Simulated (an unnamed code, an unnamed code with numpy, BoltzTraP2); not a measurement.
## Strain and the band edges of KBeBr3 (invented, started as perovskite)

Aim: how do the band edges of KBeBr3 (invented, started as perovskite) move and split under small strains? The cell was relaxed beforehand at this level; its volume lies 2.4 % over that of the starting entry.

Calculated with the unnamed code; DFT LDA, scalar-relativistic, plane waves, PAW.

This is a report of a sequence of runs, with most program output left out.

### 1. Set-up

It takes space group Pm-3m (No. 221, cubic). Conventional cell: a = 4.858 Å, b = 4.858 Å, c = 4.858 Å, α = 90.00°, β = 90.00°, γ = 90.00°. K has 12 Br at 3.44 Å nearest. Nearest to Be lie 6 Br at 2.43 Å. Nearest to Br lie 2 Be at 2.43 Å and 4 K at 3.44 Å. Farther neighbours and most contacts between anions are not listed.

As a file:

```cif
data_structure
_symmetry_space_group_name_H-M 'Pm-3m'
_symmetry_Int_Tables_number 221
_cell_length_a 4.8583
_cell_length_b 4.8583
_cell_length_c 4.8583
_cell_angle_alpha 90.000
_cell_angle_beta 90.000
_cell_angle_gamma 90.000
_cell_volume 114.67
loop_
_atom_site_label
_atom_site_type_symbol
_atom_site_symmetry_multiplicity
_atom_site_Wyckoff_symbol
_atom_site_fract_x
_atom_site_fract_y
_atom_site_fract_z
_atom_site_occupancy
K1 K 1 a 0.00000 0.00000 0.00000 1
Be1 Be 1 b 0.50000 0.50000 0.50000 1
Br1 Br 3 c 0.50000 0.50000 0.00000 1
```

### 2. Tight relaxation

The runs that follow take small differences, which need a base closer to rest than an ordinary relaxation gives.

Input file input.yaml:

```yaml
crystal:
  lattice:
    - [4.8582781118, 0.0, 0.0]
    - [0.0, 4.8582781118, 0.0]
    - [0.0, 0.0, 4.8582781118]
  atoms:
    - { symbol: K, position: [0.0, 0.0, 0.0] }
    - { symbol: Be, position: [0.5, 0.5, 0.5] }
    - { symbol: Br, position: [0.5, 0.5, 0.0] }
    - { symbol: Br, position: [0.5, 0.0, 0.5] }
    - { symbol: Br, position: [0.0, 0.5, 0.5] }
kpoints:
  mp_grid: { grid: [6, 6, 6] }
hamiltonian:
  xc: lda
scf:
  occupations: { method: fixed }
output:
  forces: true
  stress: true
  eigenvalues: true
relax:
  adjacent_minimum: "off"
  f_tol: 0.001
  max_steps: 60
  cell: { stress_tol: 0.01 }
```

The run is started by

```console
$ dft run input.yaml --threads 4 --pin off --max-ram 9216MiB --backend cpu --events-out ev --progress --plain --runs-dir out
```

Elapsed: 2 s, on 4 threads of Arm Neoverse V2, shared host; peak memory 0.39 GiB; 7.2 s of CPU time.

Little changed from the start: no atom moved by 0.005 Å and no cell edge by 0.1 %.

Numbers from this step:

```yaml
free_energy: -9671.4422 eV
pressure: -0.002136 GPa
energy_per_atom: -1934.2884 eV
volume_per_atom: 22.93 Å³
vbm_k: -0.5, -0.5, -0.5
cbm_k: 0, 0, 0
gap_on_the_ground_state_mesh: 1.070 eV
direct_gap_on_the_ground_state_mesh: 1.802 eV
```

### 3. Effective masses

The curvature is taken from levels at small steps around each extremum, in 13 directions and at two step lengths.

input.yaml, the sections that differ from step 2:

```yaml
scf:
  occupations: { method: gaussian, width: 0.01 }
  n_extra_bands: 11
output:
  eigenvalues: true
  eigenstates:
    kpoints:
      - [0.0, 0.0, 0.0]
      - [0.006185752, 0.0, 0.0]
      - [0.0, 0.006185752, 0.0]
      - [0.0, 0.0, 0.006185752]
      - [0.004373987, 0.004373987, 0.0]
      - [0.004373987, -0.004373987, 0.0]
      - [0.004373987, 0.0, 0.004373987]
      - [0.004373987, 0.0, -0.004373987]
      [... 98 more points cut here ...]
checkpoint:
  read: start.run
  write: ck
  compress: false
  write_wavefunctions: false
  write_every: 100000
# crystal, kpoints, hamiltonian: as in step 2
# relax: removed
```

Wall time 4.4 s (4 threads); peak memory 0.41 GiB.

This step gave:

| Property | Result |
| --- | --- |
| gap | 1.070 eV |
| least direct gap at the extrema | 1.802 eV |

Principal masses from central differences at 0.008 and 0.03 1/Å; none where several bands meet, where no mass tensor could be fitted or where the gap at the point is too small for a parabola. Band extrema:

| band | point | k1 | k2 | k3 | valleys in the zone | degeneracy | E - E_VBM (eV) | direct gap there (eV) | m1 (m_e) | m2 (m_e) | m3 (m_e) | DOS mass of one valley (m_e) | conductivity mass (m_e) | non-parabolicity (1/eV) |
| --- | --- | --- | --- | --- | --- | --- | --- | --- | --- | --- | --- | --- | --- | --- |
| conduction | Γ | 0 | 0 | 0 | 1 | 1 | 1.07 | 1.802 | 0.3 | 0.3 | 0.3 | 0.3 | 0.3 | - |
| valence | R | -0.5 | -0.5 | -0.5 | 1 | 3 | 0 | 3.785 | - | - | - | - | - | - |

The refined gap is 1.070 eV, within a few meV of the value on the ground-state mesh. The valence top is threefold here, which spin–orbit coupling would split.

### 4. Strained cell: uniform, +0.5 %

Uniform scaling of the cell gives the volume potentials and the stiffness against it.

The cell differs from the one that the last finished run ended in (a 4.858 → 4.883 Å, b 4.858 → 4.883 Å, c 4.858 → 4.883 Å).

Input file input.yaml:

```yaml
crystal:
  lattice:
    - [4.8825695024, 0.0, 0.0]
    - [0.0, 4.8825695024, 0.0]
    - [0.0, 0.0, 4.8825695024]
  atoms:
    - { symbol: K, position: [0.0, 0.0, 0.0] }
    - { symbol: Be, position: [0.5, 0.5, 0.5] }
    - { symbol: Br, position: [0.5, 0.5, 0.0] }
    - { symbol: Br, position: [0.5, 0.0, 0.5] }
    - { symbol: Br, position: [0.0, 0.5, 0.5] }
kpoints:
  mp_grid: { grid: [4, 4, 4] }
hamiltonian:
  xc: lda
scf:
  occupations: { method: gaussian, width: 0.01 }
  n_extra_bands: 9
output:
  forces: true
  stress: true
  eigenvalues: true
  eigenstates: { kpoints: [[0.0, 0.0, 0.0], [0.5, 0.5, 0.5]] }
  write_potential: true
  volumetric_format: npy
```

Wall time 0.88 s (4 threads); peak memory 0.35 GiB; 2.8 s of CPU time.

A gap read on the k-mesh alone can miss the band edges.

From the run's Fermi level; bands 1 to 16 are filled. Levels at the listed points:

| k1 | k2 | k3 | band 14 (eV) | band 15 (eV) | band 16 (eV) | band 17 (eV) | band 18 (eV) | band 19 (eV) |
| --- | --- | --- | --- | --- | --- | --- | --- | --- |
| 0 | 0 | 0 | -1.244 | -1.244 | -1.244 | 0.5249 | 3.76 | 4.851 |
| 0.5 | 0.5 | 0.5 | -0.5251 | -0.5251 | -0.5251 | 3.253 | 3.253 | 3.253 |

The pressure is -0.61 GPa.

### 5. Strained cell: uniform, -0.5 %

The opposite sign, so that central differences cancel the even orders.

The cell differs from the one that the last finished run ended in (a 4.883 → 4.834 Å, b 4.883 → 4.834 Å, c 4.883 → 4.834 Å).

Edit input.yaml of step 4 so:

```diff
@@ -2,5 +2,5 @@
   lattice:
-    - [4.8825695024, 0.0, 0.0]
-    - [0.0, 4.8825695024, 0.0]
-    - [0.0, 0.0, 4.8825695024]
+    - [4.8339867212, 0.0, 0.0]
+    - [0.0, 4.8339867212, 0.0]
+    - [0.0, 0.0, 4.8339867212]
   atoms:
```

Elapsed: 0.87 s, on 4 threads; peak memory 0.35 GiB.

From the run's Fermi level; bands 1 to 16 are filled. Levels at the listed points:

| k1 | k2 | k3 | band 14 (eV) | band 15 (eV) | band 16 (eV) | band 17 (eV) | band 18 (eV) | band 19 (eV) |
| --- | --- | --- | --- | --- | --- | --- | --- | --- |
| 0 | 0 | 0 | -1.288 | -1.288 | -1.288 | 0.5418 | 3.819 | 4.752 |
| 0.5 | 0.5 | 0.5 | -0.5419 | -0.5419 | -0.5419 | 3.245 | 3.245 | 3.245 |

The pressure is 0.67 GPa.

The run ends at a pressure of 0.67 GPa.

### 6. Strained cell: along z, +0.5 %

A stretch along z lowers the symmetry: it can split degenerate edges and shift valleys on the z axis against those on x and y.

The cell differs from the one that the last finished run ended in (a 4.834 → 4.858 Å, b 4.834 → 4.858 Å, c 4.834 → 4.883 Å).

Edit input.yaml of step 5 so:

```diff
@@ -2,5 +2,5 @@
   lattice:
-    - [4.8339867212, 0.0, 0.0]
-    - [0.0, 4.8339867212, 0.0]
-    - [0.0, 0.0, 4.8339867212]
+    - [4.8582781118, 0.0, 0.0]
+    - [0.0, 4.8582781118, 0.0]
+    - [0.0, 0.0, 4.8825695024]
   atoms:
```

It took 1.2 s on 4 threads; peak memory 0.38 GiB.

From the run's Fermi level; bands 1 to 16 are filled. Levels at the listed points:

| k1 | k2 | k3 | band 14 (eV) | band 15 (eV) | band 16 (eV) | band 17 (eV) | band 18 (eV) | band 19 (eV) |
| --- | --- | --- | --- | --- | --- | --- | --- | --- |
| 0 | 0 | 0 | -1.27 | -1.27 | -1.258 | 0.5244 | 3.771 | 4.802 |
| 0.5 | 0.5 | 0.5 | -0.5444 | -0.5444 | -0.5244 | 3.207 | 3.262 | 3.262 |

At this level the gap is 1.05 eV on the k-mesh of the self-consistent run, which can miss the band edges.

### 7. Strained cell: along z, -0.5 %

The same strain reversed: the difference of the two runs gives the linear term.

The cell differs from the one that the last finished run ended in (c 4.883 → 4.834 Å).

Edit input.yaml of step 6 so:

```diff
@@ -4,3 +4,3 @@
     - [0.0, 4.8582781118, 0.0]
-    - [0.0, 0.0, 4.8825695024]
+    - [0.0, 0.0, 4.8339867212]
   atoms:
```

The job ended after 1.2 s (4 threads; peak memory 0.38 GiB; 4.2 s of CPU time).

From the run's Fermi level; bands 1 to 16 are filled. Levels at the listed points:

| k1 | k2 | k3 | band 14 (eV) | band 15 (eV) | band 16 (eV) | band 17 (eV) | band 18 (eV) | band 19 (eV) |
| --- | --- | --- | --- | --- | --- | --- | --- | --- |
| 0 | 0 | 0 | -1.285 | -1.272 | -1.272 | 0.5334 | 3.795 | 4.772 |
| 0.5 | 0.5 | 0.5 | -0.5535 | -0.5334 | -0.5334 | 3.225 | 3.225 | 3.282 |

The run ends at a pressure of 0.22 GPa.

### 8. Strained cell: shear along [111], +0.5 %

A shear along [111] gives the trigonal potential and C44.

The cell differs from the one that the last finished run ended in (c 4.834 → 4.858 Å, α 90.0 → 89.4°, β 90.0 → 89.4°, γ 90.0 → 89.4°).

Edit input.yaml of step 7 so:

```diff
@@ -2,5 +2,5 @@
   lattice:
-    - [4.8582781118, 0.0, 0.0]
-    - [0.0, 4.8582781118, 0.0]
-    - [0.0, 0.0, 4.8339867212]
+    - [4.8582781118, 0.0242913906, 0.0242913906]
+    - [0.0242913906, 4.8582781118, 0.0242913906]
+    - [0.0242913906, 0.0242913906, 4.8582781118]
   atoms:
```

Run time: 1.1 s. Hardware: 4 threads; peak memory 0.36 GiB.

From the run's Fermi level; bands 1 to 16 are filled. Levels at the listed points:

| k1 | k2 | k3 | band 14 (eV) | band 15 (eV) | band 16 (eV) | band 17 (eV) | band 18 (eV) | band 19 (eV) |
| --- | --- | --- | --- | --- | --- | --- | --- | --- |
| 0 | 0 | 0 | -1.334 | -1.231 | -1.231 | 0.5302 | 3.784 | 4.796 |
| 0.5 | 0.5 | 0.5 | -0.5418 | -0.5303 | -0.5303 | 3.226 | 3.226 | 3.282 |

The run ends at a pressure of 0.02 GPa.

### 9. Strained cell: shear along [111], -0.5 %

The cell differs from the one that the last finished run ended in (α 89.4 → 90.6°, β 89.4 → 90.6°, γ 89.4 → 90.6°).

Edit input.yaml of step 8 so:

```diff
@@ -2,5 +2,5 @@
   lattice:
-    - [4.8582781118, 0.0242913906, 0.0242913906]
-    - [0.0242913906, 4.8582781118, 0.0242913906]
-    - [0.0242913906, 0.0242913906, 4.8582781118]
+    - [4.8582781118, -0.0242913906, -0.0242913906]
+    - [-0.0242913906, 4.8582781118, -0.0242913906]
+    - [-0.0242913906, -0.0242913906, 4.8582781118]
   atoms:
```

Wall time 1 s (4 threads); peak memory 0.36 GiB.

From the run's Fermi level; bands 1 to 16 are filled. Levels at the listed points:

| k1 | k2 | k3 | band 14 (eV) | band 15 (eV) | band 16 (eV) | band 17 (eV) | band 18 (eV) | band 19 (eV) |
| --- | --- | --- | --- | --- | --- | --- | --- | --- |
| 0 | 0 | 0 | -1.296 | -1.296 | -1.205 | 0.5296 | 3.783 | 4.795 |
| 0.5 | 0.5 | 0.5 | -0.5372 | -0.5372 | -0.5296 | 3.206 | 3.264 | 3.264 |

The run ends at a pressure of 0.02 GPa.

### 10. Deformation potentials

Levels of different cells share no zero. Differences between bands need none; single edges are taken against the potential at the nuclei and a deep semicore band.

This step: DFT LDA, scalar-relativistic, plane waves, PAW (unnamed code with numpy post-processing).

This step gave:

```yaml
bulk_modulus: 42.7 GPa
conduction_volume_potential: -1.726 eV, from the deepest semicore band
valence_volume_potential: -0.603 eV, from the deepest semicore band
c11: 58.6 GPa
c12: 34.7 GPa
c44: 32.2 GPa
effective_acoustic_potentials: 1.73 eV, electrons, as the scattering model takes them: the volume part, with a shear part where a uniaxial potential or b and d were obtained; below cubic symmetry the r.m.s. over the strain directions that were run, each counted once
volume_deformation_potential_of_the_gap: -1.123 eV, dE_gap/dlnV
pressure_coefficient_of_the_gap: 26.3 meV/GPa
```

Central differences at +-0.005; hydro per unit volume strain; trig: xy = yz = xz; mean over a degenerate set; potential at the nuclei: smooth potential under a Gaussian of 0.2 Å, mean over atoms; neither reference gives absolute potentials. Deformation, by row:

| strain | band | point | kx (Å⁻¹) | ky (Å⁻¹) | kz (Å⁻¹) | dE/d(strain), from the electrostatic potential at the nuclei (eV) | the same from the deepest semicore band (eV) | lowest branch less the mean (eV) | highest branch less the mean (eV) |
| --- | --- | --- | --- | --- | --- | --- | --- | --- | --- |
| hydro | conduction | Γ | 0 | 0 | 0 | -1.994 | -1.726 | - | - |
| hydro | valence | R | -0.647 | -0.647 | -0.647 | -0.871 | -0.603 | 0 | 0 |
| zz | conduction | Γ | 0 | 0 | 0 | -1.997 | -1.73 | - | - |
| zz | valence | R | -0.647 | -0.647 | -0.647 | -0.87 | -0.604 | -1.336 | 2.672 |
| trig | conduction | Γ | 0 | 0 | 0 | 0.004 | 0.006 | - | - |
| trig | valence | R | -0.647 | -0.647 | -0.647 | 0.001 | 0.002 | -1.28 | 0.64 |

One per cent more volume, by uniform scaling, moves the gap of 1.07 eV by -11 meV.

### 11. Results

| Quantity | Value |
| --- | --- |
| bulk modulus | 42.7 GPa |
| conduction volume potential | -1.726 eV, from the deepest semicore band |
| valence volume potential | -0.603 eV, from the deepest semicore band |
| C11 | 58.6 GPa |
| C12 | 34.7 GPa |
| C44 | 32.2 GPa |
| effective acoustic potentials | 1.73 eV, electrons, as the scattering model takes them: the volume part, with a shear part where a uniaxial potential or b and d were obtained; below cubic symmetry the r.m.s. over the strain directions that were run, each counted once |
| volume deformation potential of the gap | -1.123 eV, dE_gap/dlnV |
| pressure coefficient of the gap | 26.3 meV/GPa |

What this shows: The gap changes by -1.12 eV per unit of uniform volume strain, and by 26 meV per GPa of hydrostatic pressure. Uniform shrinking of the cell opens the gap. Differences between bands need no reference. Shifts of a single edge depend on the reference, and neither one used here is absolute. Spin–orbit coupling is left out, which can shift and split bands of the heavier elements. The structure was built on a prototype and is not known to exist; its stability against other structures was not tested. A zone-centre mode is imaginary: this structure is unstable and would distort.

[Launcher and loader lines and one remark on files are left out of these logs.]

[Logs are printed without paths, hosts, clocks, repeated set-up lines and the standing remarks that a program may print on its own settings, such as how far it seeks lower states.]

[Hosts, paths, dates, database ids (printed as entryN), source tags and the programs' standing remarks are cut or masked in the printed files.]
